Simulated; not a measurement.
## Cs on Ag(111): change of the work function

How does one ordered layer of Cs (top site) change the work function of Ag(111), and what dipole does each adsorbate carry?

Program: an electronic-structure code. Level of theory: plane-wave DFT, PBE-D3(BJ), built-in PAW, in the first sound run; inputs show where later runs differ. Results are calculated unless marked as measured.

## 1. Starting point

The cell holds 4 atoms: 4 Ag. Its edges and angles: a = 2.892 Å, b = 2.892 Å, c = 25.084 Å, α = 90.0°, β = 90.0°, γ = 60.0°. Vacuum lies along c.

## 2. The clean slab

The bare slab comes first, as the zero from which every change is counted. The two lowest layers are held at bulk places and the upper ones relax. The dipole correction removes the false field that a one-sided slab makes across the periodic vacuum, so each face gets a flat vacuum level of its own.

Contents of input.yaml:

```yaml
crystal:
  lattice:
    - [2.8920667351, 0.0, 0.0]
    - [1.4460333675, 2.504603262, 0.0]
    - [0.0, 0.0, 25.084087803]
  atoms:
    - { symbol: Ag, position: [0.0, 0.0, 0.3587931947] }
    - { symbol: Ag, position: [0.3333333333, 0.3333333333, 0.4529310649] }
    - { symbol: Ag, position: [0.6666666667, 0.6666666667, 0.5470689351] }
    - { symbol: Ag, position: [0.0, 0.0, 0.6412068053] }
kpoints:
  mp_grid: { grid: [12, 12, 1] }
hamiltonian:
  xc: pbe
  dispersion: d3bj
scf:
  occupations: { method: fermi_dirac, width: 0.1 }
  convergence: { dr2_threshold: 1.0e-08 }
efield:
  axis: 3
  dipole_correction: true
  ramp_position: 0.97
  ramp_width: 0.06
relax:
  f_tol: 0.02
  max_steps: 60
  constraints: [{ sites: [0, 1] }]
output:
  write_potential: true
  write_density: true
  volumetric_format: npy
```

The run is started by

```bash
dft run input.yaml --threads 4 --pin off --max-ram 6144MiB --backend cpu --events-out ev --progress --plain --runs-dir out
```

Numbers of over 12 decimals in the logs are rounded to 6 here.

The log of the run:

```text
Engine: dft, x86_64-unknown-linux-gnu
Pseudopotentials: kind: paw
Pseudopotential: Ag, paw, valence charge 19, recommended cutoff 420 eV (normal), Ag.paw
Functional definition: PBE
  parameter kappa = 0.804
  parameter beta = 0.066725
  exchange = pbe_x(kappa = kappa, mu = beta*pi^2/3)
  correlation = pbe_c(beta = beta)
Crystal: 4 atoms, lattice volume = 181.696 Å³
Basis set: ecut = 420 eV, 3551 PW (Γ), exchange–correlation on 40×40×360 points (8 copies of the dense FFT grid, shifted against one another)
Bands: 46, of which v1, the nominal top of the filled ones, is band 38 counted from 1 (37 counted from 0)
Symmetry: 6 space group operations
k-points: 19 of 144 (time reversal used)
Non-local potential: Ag, projectors of the file, l = 0: 3, l = 1: 2, l = 2: 2, l = 3: 1
PAW form: soft (Blöchl's): semilocal exchange-correlation on the pseudo side does not see the compensation charge
PAW one-centre angular grid: Ag, 590 points (default); XC on 64 Gauss nodes
Initial density: superposition of atomic densities (neutral atoms: chi_scale 0, normalization atom), corrected by the library's trained network
Initial wavefunctions: pseudopotential atomic-orbital guess
Functional: x = pbe(κ = 0.804, μ = 0.219515), c = pbe(β = 0.066725)
SCF iter   1: F=—  HF=-30363.324018 eV  |F-HF|=—  |Δ(HF+E_count)|=         —  Δρ=1.43e-3  dr2=2.13e-2  ethr=1.77e-3  p=0.000 e·Å  D=2.60e-13 V/Å  ΔV_dip=-0.00 eV  dr2_dipole=1.51e-9  V_vac-E_F(+/−)=4.39/4.39 eV  ⟨swp⟩=7.4  Hψ=3672  notcnv=0  defer=12
efield: sawtooth ramp at fractional position 0.9700 (set: `efield.ramp_position`, or a place that a band, a saddle search or an elastic batch's reference lends), width 0.0600; the density the first Hamiltonian is built on has a dipole p = 0.000 e·Å; the dipole correction subtracts the counter field D = 2.60e-13 V/Å, which shifts the + side's vacuum level by -0.00 eV against the − side's; the planar-averaged density in the ramp window peaks in size at 3.3e-6 e/Å³
preconditioner: auto → LDOS  [metal: Δε(μ)=0.132 eV  Ē_g=9.346 eV  σ=0.100 eV  W_gap=0.32  n_scr=18 (ndim 8)  ℏωp=18.3 eV  f_vac=0.583  D(μ)=0.82/eV (n_scr^D=6)  β→1.0]
SCF iter   2: F=—  HF=-30363.328457 eV  |F-HF|=—  |Δ(HF+E_count)|=   4.44e-3  Δρ=1.71e-3  dr2=1.09e-2  ethr=2.80e-5  p=-0.000 e·Å  D=-9.71e-6 V/Å  ΔV_dip=0.00 eV  dr2_dipole=2.74e-10  V_vac-E_F(+/−)=4.43/4.43 eV  ⟨swp⟩=2.2  Hψ=1740  notcnv=0  defer=25
SCF iter   3: F=—  HF=-30363.326880 eV  |F-HF|=—  |Δ(HF+E_count)|=   1.58e-3  Δρ=5.15e-4  dr2=3.96e-4  ethr=1.43e-5  p=-0.000 e·Å  D=-2.41e-6 V/Å  ΔV_dip=0.00 eV  dr2_dipole=6.47e-10  V_vac-E_F(+/−)=4.45/4.45 eV  ⟨swp⟩=2.0  Hψ=1312  notcnv=0  defer=25
SCF iter   4: F=—  HF=-30363.326801 eV  |F-HF|=—  |Δ(HF+E_count)|=   7.92e-5  Δρ=7.08e-5  dr2=1.22e-5  ethr=5.20e-7  p=-0.000 e·Å  D=-1.67e-6 V/Å  ΔV_dip=0.00 eV  dr2_dipole=2.17e-10  V_vac-E_F(+/−)=4.45/4.45 eV  ⟨swp⟩=3.2  Hψ=1672  notcnv=0  defer=25
SCF iter   5: F=—  HF=-30363.326802 eV  |F-HF|=—  |Δ(HF+E_count)|=   1.14e-6  Δρ=2.65e-5  dr2=1.77e-6  ethr=1.60e-8  p=-0.000 e·Å  D=-5.17e-8 V/Å  ΔV_dip=0.00 eV  dr2_dipole=1.38e-12  V_vac-E_F(+/−)=4.45/4.45 eV  ⟨swp⟩=2.6  Hψ=1527  notcnv=0  defer=25
SCF iter   6: F=—  HF=-30363.326846 eV  |F-HF|=—  |Δ(HF+E_count)|=   4.34e-5  Δρ=9.16e-6  dr2=1.38e-7  ethr=2.33e-9  p=0.000 e·Å  D=8.83e-8 V/Å  ΔV_dip=-0.00 eV  dr2_dipole=4.89e-13  V_vac-E_F(+/−)=4.46/4.46 eV  ⟨swp⟩=2.2  Hψ=1236  notcnv=0  defer=25
SCF iter   7: F=—  HF=-30363.326846 eV  |F-HF|=—  |Δ(HF+E_count)|=   3.48e-8  Δρ=3.15e-6  dr2=2.12e-8  ethr=1.82e-10  p=0.000 e·Å  D=3.41e-8 V/Å  ΔV_dip=-0.00 eV  dr2_dipole=1.92e-13  V_vac-E_F(+/−)=4.46/4.46 eV  ⟨swp⟩=2.5  Hψ=1570  notcnv=0  defer=25
SCF iter   8: F=-30363.326846 eV  HF=-30363.326846 eV  |F-HF|=2.69e-9  |Δ(HF+E_count)|=   5.26e-9  Δρ=6.68e-7  dr2=5.47e-10  ethr=1.32e-11  p=-0.000 e·Å  D=-4.59e-9 V/Å  ΔV_dip=0.00 eV  dr2_dipole=6.23e-15  V_vac-E_F(+/−)=4.46/4.46 eV  ⟨swp⟩=8.7  Hψ=5211  notcnv=0
SCF 1 converged in 8 iterations: F = -30363.326846 eV  dr2 = 5.47e-10
  greatest PAW one-centre occupation: 1.000 electrons in one spin orbital (limit 2), on the Ag atom at site 1 (counted from 0), in its partial waves of l = 0
relax step   1: F+E_penalty+E_count = -30363.32684576 eV  Δ(F+E_penalty+E_count) = +0.000e0 eV  max|allowed force component| = 1.140e-1 eV/Å  Δτ_max = 0.0000 Å  (8 SCF iters, accepted)
Initial density: handed on by an earlier stage of this run
Initial wavefunctions: those handed on with the density
iter 1 solved again at ethr=1.69e-5 eV; its pass at ethr=3.10e-3 eV (dr2=1.28e-2 eV) is discarded
SCF iter   1: F=—  HF=-30363.329742 eV  |F-HF|=—  |Δ(HF+E_count)|=         —  Δρ=2.23e-3  dr2=8.57e-3  ethr=1.69e-5  p=0.000 e·Å  D=7.50e-8 V/Å  ΔV_dip=-0.00 eV  dr2_dipole=1.65e-6  V_vac-E_F(+/−)=4.46/4.46 eV  ⟨swp⟩=2.0  Hψ=3195  notcnv=0  defer=32
efield: sawtooth ramp at fractional position 0.9700 (set: `efield.ramp_position`, or a place that a band, a saddle search or an elastic batch's reference lends), width 0.0600; the density the first Hamiltonian is built on has a dipole p = 0.000 e·Å; the dipole correction subtracts the counter field D = 7.50e-8 V/Å, which shifts the + side's vacuum level by -0.00 eV against the − side's; the planar-averaged density in the ramp window peaks in size at 6.5e-7 e/Å³
preconditioner: auto → LDOS  [metal: Δε(μ)=0.086 eV  Ē_g=9.363 eV  σ=0.100 eV  W_gap=0.21  n_scr=18 (ndim 8)  ℏωp=18.3 eV  f_vac=0.587  D(μ)=0.83/eV (n_scr^D=6)  β→1.0]
SCF iter   2: F=—  HF=-30363.329815 eV  |F-HF|=—  |Δ(HF+E_count)|=   7.29e-5  Δρ=2.06e-3  dr2=1.25e-2  ethr=1.13e-5  p=-0.002 e·Å  D=-2.18e-3 V/Å  ΔV_dip=0.05 eV  dr2_dipole=9.31e-4  V_vac-E_F(+/−)=4.52/4.46 eV  ⟨swp⟩=2.0  Hψ=1556  notcnv=0  defer=32
SCF iter   3: F=—  HF=-30363.326956 eV  |F-HF|=—  |Δ(HF+E_count)|=   2.86e-3  Δρ=3.94e-4  dr2=2.32e-4  ethr=1.13e-5  p=0.000 e·Å  D=1.39e-4 V/Å  ΔV_dip=-0.00 eV  dr2_dipole=4.73e-6  V_vac-E_F(+/−)=4.45/4.46 eV  ⟨swp⟩=2.0  Hψ=1406  notcnv=0  defer=32
SCF iter   4: F=—  HF=-30363.326938 eV  |F-HF|=—  |Δ(HF+E_count)|=   1.81e-5  Δρ=2.47e-4  dr2=1.29e-4  ethr=3.06e-7  p=-0.000 e·Å  D=-7.42e-5 V/Å  ΔV_dip=0.00 eV  dr2_dipole=5.84e-6  V_vac-E_F(+/−)=4.46/4.46 eV  ⟨swp⟩=2.5  Hψ=1595  notcnv=0  defer=32
SCF iter   5: F=—  HF=-30363.326913 eV  |F-HF|=—  |Δ(HF+E_count)|=   2.49e-5  Δρ=7.79e-5  dr2=1.24e-5  ethr=1.70e-7  p=-0.000 e·Å  D=-7.25e-6 V/Å  ΔV_dip=0.00 eV  dr2_dipole=1.12e-8  V_vac-E_F(+/−)=4.46/4.46 eV  ⟨swp⟩=2.1  Hψ=1182  notcnv=0  defer=32
SCF iter   6: F=—  HF=-30363.326889 eV  |F-HF|=—  |Δ(HF+E_count)|=   2.37e-5  Δρ=1.99e-5  dr2=6.87e-7  ethr=1.63e-8  p=0.000 e·Å  D=4.49e-5 V/Å  ΔV_dip=-0.00 eV  dr2_dipole=1.20e-8  V_vac-E_F(+/−)=4.46/4.46 eV  ⟨swp⟩=2.0  Hψ=1281  notcnv=0  defer=32
SCF iter   7: F=—  HF=-30363.326944 eV  |F-HF|=—  |Δ(HF+E_count)|=   5.54e-5  Δρ=3.25e-6  dr2=2.31e-8  ethr=9.04e-10  p=0.000 e·Å  D=6.31e-5 V/Å  ΔV_dip=-0.00 eV  dr2_dipole=2.08e-10  V_vac-E_F(+/−)=4.46/4.46 eV  ⟨swp⟩=2.0  Hψ=1538  notcnv=0  defer=32
SCF iter   8: F=-30363.326944 eV  HF=-30363.326944 eV  |F-HF|=6.62e-10  |Δ(HF+E_count)|=   2.41e-8  Δρ=9.86e-7  dr2=2.13e-9  ethr=1.32e-11  p=0.000 e·Å  D=6.56e-5 V/Å  ΔV_dip=-0.00 eV  dr2_dipole=1.68e-11  V_vac-E_F(+/−)=4.46/4.46 eV  ⟨swp⟩=9.1  Hψ=5424  notcnv=0
SCF 2 converged in 8 iterations: F = -30363.326944 eV  dr2 = 2.13e-9
relax step   2: F+E_penalty+E_count = -30363.32694431 eV  Δ(F+E_penalty+E_count) = -9.854e-5 eV  max|allowed force component| = 1.394e-1 eV/Å  Δτ_max = 0.0769 Å  (8 SCF iters, accepted)
SCF iter   1: F=—  HF=-30363.329813 eV  |F-HF|=—  |Δ(HF+E_count)|=         —  Δρ=9.72e-4  dr2=1.67e-3  ethr=2.17e-5  p=0.000 e·Å  D=6.56e-5 V/Å  ΔV_dip=-0.00 eV  dr2_dipole=7.60e-5  V_vac-E_F(+/−)=4.45/4.45 eV  ⟨swp⟩=3.6  Hψ=2021  notcnv=0  defer=32
efield: sawtooth ramp at fractional position 0.9700 (set: `efield.ramp_position`, or a place that a band, a saddle search or an elastic batch's reference lends), width 0.0600; the density the first Hamiltonian is built on has a dipole p = 0.000 e·Å; the dipole correction subtracts the counter field D = 6.56e-5 V/Å, which shifts the + side's vacuum level by -0.00 eV against the − side's; the planar-averaged density in the ramp window peaks in size at 8.6e-7 e/Å³
preconditioner: auto → LDOS  [metal: Δε(μ)=0.119 eV  Ē_g=9.354 eV  σ=0.100 eV  W_gap=0.29  n_scr=18 (ndim 8)  ℏωp=18.3 eV  f_vac=0.586  D(μ)=0.85/eV (n_scr^D=6)  β→1.0]
SCF iter   2: F=—  HF=-30363.329789 eV  |F-HF|=—  |Δ(HF+E_count)|=   2.40e-5  Δρ=8.53e-4  dr2=3.02e-3  ethr=2.20e-6  p=0.001 e·Å  D=1.40e-3 V/Å  ΔV_dip=-0.04 eV  dr2_dipole=8.33e-4  V_vac-E_F(+/−)=4.43/4.46 eV  ⟨swp⟩=2.5  Hψ=1815  notcnv=0  defer=32
SCF iter   3: F=—  HF=-30363.329270 eV  |F-HF|=—  |Δ(HF+E_count)|=   5.19e-4  Δρ=1.51e-4  dr2=4.68e-5  ethr=2.20e-6  p=0.000 e·Å  D=1.36e-4 V/Å  ΔV_dip=-0.00 eV  dr2_dipole=8.26e-6  V_vac-E_F(+/−)=4.46/4.46 eV  ⟨swp⟩=2.0  Hψ=1345  notcnv=0  defer=32
SCF iter   4: F=—  HF=-30363.329267 eV  |F-HF|=—  |Δ(HF+E_count)|=   2.77e-6  Δρ=1.44e-4  dr2=4.75e-5  ethr=6.16e-8  p=0.000 e·Å  D=1.45e-4 V/Å  ΔV_dip=-0.00 eV  dr2_dipole=1.92e-6  V_vac-E_F(+/−)=4.45/4.46 eV  ⟨swp⟩=2.7  Hψ=1620  notcnv=0  defer=32
SCF iter   5: F=—  HF=-30363.329283 eV  |F-HF|=—  |Δ(HF+E_count)|=   1.52e-5  Δρ=1.39e-5  dr2=3.04e-7  ethr=6.16e-8  p=0.000 e·Å  D=6.87e-5 V/Å  ΔV_dip=-0.00 eV  dr2_dipole=2.34e-8  V_vac-E_F(+/−)=4.46/4.46 eV  ⟨swp⟩=2.0  Hψ=1356  notcnv=0  defer=32
SCF iter   6: F=—  HF=-30363.329337 eV  |F-HF|=—  |Δ(HF+E_count)|=   5.40e-5  Δρ=7.45e-6  dr2=1.26e-7  ethr=4.00e-10  p=0.000 e·Å  D=7.76e-5 V/Å  ΔV_dip=-0.00 eV  dr2_dipole=1.13e-8  V_vac-E_F(+/−)=4.46/4.46 eV  ⟨swp⟩=3.2  Hψ=1674  notcnv=0  defer=32
SCF iter   7: F=-30363.329337 eV  HF=-30363.329337 eV  |F-HF|=5.76e-9  |Δ(HF+E_count)|=   3.58e-9  Δρ=1.33e-6  dr2=3.12e-9  ethr=1.32e-11  p=0.000 e·Å  D=7.12e-5 V/Å  ΔV_dip=-0.00 eV  dr2_dipole=5.69e-10  V_vac-E_F(+/−)=4.46/4.46 eV  ⟨swp⟩=7.4  Hψ=5825  notcnv=0
SCF 3 converged in 7 iterations: F = -30363.329337 eV  dr2 = 3.12e-9
relax step   3: F+E_penalty+E_count = -30363.32933657 eV  Δ(F+E_penalty+E_count) = -2.392e-3 eV  max|allowed force component| = 9.559e-3 eV/Å  Δτ_max = 0.0329 Å  (7 SCF iters, accepted)
NSCF: frozen V_eff on 19 k-points
the band table was solved once a step of the walk had ended and its energy, with any forces and stress, was formed, with the checks that follow a solve (4690 applications of the Hamiltonian). They found nothing against the state; the energy, forces and stress were not computed again (output.eigenvalues in the input reference)
SCF converged after 7 iterations
Free energy (F): -30363.329337 eV
Harris-Foulkes:  -30363.329337 eV  (|F-HF|=5.76e-9)
Internal energy: -30363.299186 eV  (E = F + TS)
E sigma→0 (E₀):  -30363.314261 eV
Entropy (-TS):   -0.030151 eV (-7.538 meV/atom)
Fermi energy:    3.775493 eV
Dipole field:    D = 0.000038 V/Å  (p = 0.000038 e·Å, saw-weighted, corrected)
Work function:   Φ+ = 4.4561 eV   Φ− = 4.4571 eV
Levels:          The Fermi level and band energies are counted from a zero that moves with the ramp; work functions are not
--- Per-component energies (eV) ---
  E_band       = -1962.244212
  E_kinetic    = 2109.772794
  E_local      = -130431.475982  (includes V_loc(G=0)·N_el)
  E_nonlocal   = 320.562536
  E_hartree    = 64312.482695
  E_xc         = -738.689418
  E_vxc        = -938.426619  (∫ρ·V_xc dr)
  E_paw        = -15608.909169  (= ΣΔE_a)
  E_vpaw       = -1647.643679  (= ΣTr[D̂ρ^β])
  E_aug_tail   = 0.001298  (compensation charges beyond the density's cutoff)
  E_efield     = 0.000000  (sawtooth field / dipole correction)
  E_vefield    = 0.000060  (∫n·V_field dr)
  E_ewald      = 49674.753524
  E_disp       = -1.797462  (pairwise vdW)
  E_smearing   = -0.030151  (= −TS)
  E_closure    = -0.000000  (closes the sum)
  Σ components = -30363.329337   (vs F -30363.329337, Δ=0.00e0)
--- Forces (eV/Å), atoms counted from 1 ---
  atom   1  Ag    -0.00000000    -0.00000000     0.01360792
  atom   2  Ag     0.00000000     0.00000000    -0.02251883
  atom   3  Ag    -0.00000000    -0.00000000     0.00955912
  atom   4  Ag    -0.00000000     0.00000000    -0.00064310
  max |Σ_I F_I| component: 5.12e-6 eV/Å
--- Band table (eV; the first three rows and the last of 19) ---
  k-point 0: bands = [... 34 lower, 0.3923, 0.4752, 0.4752, 0.7483, 0.7483, 2.7810, 4.0018, 7.8152, ... 4 higher]
  k-point 1: bands = [... 34 lower, 0.3205, 0.3901, 0.4753, 0.7554, 1.0308, 3.0553, 4.4006, 7.9559, ... 4 higher]
  k-point 2: bands = [... 34 lower, 0.1769, 0.4037, 0.4734, 0.7723, 1.6068, 3.7221, 5.3780, 8.3765, ... 4 higher]
  k-point 18: bands = [... 34 lower, 0.6901, 0.6908, 7.1033, 7.2946, 7.2953, 8.0727, 8.0734, 8.4620, ... 4 higher]
--- Relaxed structure (3 steps of the walk, 3 accepted, 0 SCFs on fresh bases) ---
  F+E_penalty+E_count = -30363.32933657 eV   max|allowed force component| = 9.559e-3 eV/Å
  atoms:
    - { symbol: Ag, position: [0.0, 0.0, 0.3587931947] }
    - { symbol: Ag, position: [0.333333, 0.333333, 0.452931] }
    - { symbol: Ag, position: [0.666667, 0.666667, 0.545481] }
    - { symbol: Ag, position: [-1.4574061312938554e-18, 6.529448730943542e-19, 0.639445] }
```

The job ended after 4.5 s (4 threads of Intel Xeon 6975P-C (Granite Rapids), shared host; peak memory 0.6 GiB; 17 s of CPU time).

The steps of the relaxation:

```
step  energy less that of the first step (eV)  largest force component (eV/Å)
   1                                   0.0000                          0.1140
   2                                  -0.0001                          0.1394
   3                                  -0.0025                          0.0096
```

Forces are held to the 6 operations that the run works with; a distortion that breaks them can't arise in this run.

The atoms that moved most (Å):

```
atom     dx     dy      dz  length
 Ag4  0.000  0.000  -0.044   0.044
 Ag3  0.000  0.000  -0.040   0.040
```

The relaxed structure:

```xyz
4
Lattice="2.8921 0.0000 0.0000 1.4460 2.5046 0.0000 0.0000 0.0000 25.0841" Properties=species:S:1:pos:R:3
Ag    0.0000    0.0000    9.0000
Ag    1.4460    0.8349   11.3614
Ag    2.8921    1.6697   13.6829
Ag    0.0000    0.0000   16.0399
```

This step gave:

```
energy at zero smearing   : -30363.3143 eV
work function, upper face : 4.456 eV
dipole along the normal   : 3.77e-5 e·Å
```

Running mean over 2.361 Å of the planar mean; the ramp of the sawtooth is left out. The electron's electrostatic potential energy less the Fermi level by z:

z (Å), electron's electrostatic potential energy less the Fermi level (eV) and a bar from the least value:
```
        4       4.46 ##############################
        5       4.45 ##############################
        6       4.38 ##############################
        7       3.49 ###########################
        8      -2.24 ###########
        9      -5.85 #
       10      -6.03 #
       11      -6.07 
       12      -6.23 
       13      -6.25 
       14      -6.08 
       15      -6.06 #
       16      -5.88 #
       17      -2.52 ##########
       18       3.38 ###########################
       19       4.37 ##############################
       20       4.45 ##############################
       21       4.46 ##############################
       22       4.46 ##############################
```

The relaxation took 3 steps and lowered the energy by 0.0025 eV; the largest force on the free atoms ends at 0.0096 eV/Å.

The work function of the upper face is 4.46 eV.

[end of part 1 of 5]

[Logs are printed without paths, hosts, clocks, repeated set-up lines and the standing remarks that a program may print on its own settings, such as how far it seeks lower states.]

[Hosts, paths, dates, database ids (printed as entryN), source tags and the programs' standing remarks are cut or masked in the printed files.]

[Maps of the electrostatic potential energy from the program leave out the sawtooth potential of an applied field or a dipole correction, so their vacuum need not be flat; planar profiles and work functions include it.]
